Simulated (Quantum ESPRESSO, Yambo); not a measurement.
Planning a run of Yambo 5.3.0 on WS2 (2H monolayer). The input:

```
optics
bss
bse
em1s
dipoles
rim_cut
rim_w
RandQpts= 3000000
RandGvec= 100 RL
CUTGeo= "slab z"
RandGvecW= 9 RL
Chimod= "HARTREE"
BSKmod= "SEX"
BSEmod= "resonant"
BSSmod= "d"
BSENGexx= 20 Ry
BSENGBlk= 4 Ry
% BSEQptR
 1 | 1 |
%
% BSEBands
 23 | 30 |
%
% BEnRange
 0 | 5 | eV
%
% BDmRange
 0.05 | 0.05 | eV
%
BEnSteps= 101
% BLongDir
 1 | 0 | 0 |
%
% BndsRnXs
 9 | 58 |
%
NGsBlkXs= 4 Ry
% LongDrXs
 1 | 1 | 0 |
%
% KfnQP_E
 1.052 | 1.0 | 1.0 |
%
WRbsWF
FFTGvecs= 30 Ry
```

```sh
OMP_NUM_THREADS=4 mpirun -n 4 yambo -F bse5.in -J bse5 -C bse5 > bse5.log
```

The stored states that it reads are on a 18×18×1 mesh. The cell holds 3 atoms: 1 W and 2 S. Cell: a = 3.187 Å, b = 3.187 Å, c = 16.000 Å, α = 90.0°, β = 90.0°, γ = 120.0°. It derives from  ([{'formula': 'WS2', 'spacegroup': 194, 'source': 'prototype of the bulk crystal'}]). Vacuum lies along c.

**Question.** Estimate wall time and host memory on 4 MPI ranks of Arm Neoverse V1, shared host.

It took 14 min; on shared hardware allow 7.1 min to 28 min. Peak host memory was 5.3 GiB.

The kernel grows as the square of the matrix size, and full diagonalisation as its cube.

[Paths, hosts, dates, memory and timing lines, banners, echoed tables and standing remarks are left out of the program output.]

[Logs are printed without paths, hosts, clocks, repeated set-up lines and the standing remarks that a program may print on its own settings, such as how far it seeks lower states.]

[Runs of the session that timed out or met a known fault of the program may be left out.]

[Hosts, paths, dates, database ids (printed as entryN), source tags and the programs' standing remarks are cut or masked in the printed files.]

[This study's Quantum ESPRESSO runs used version 7.5.]
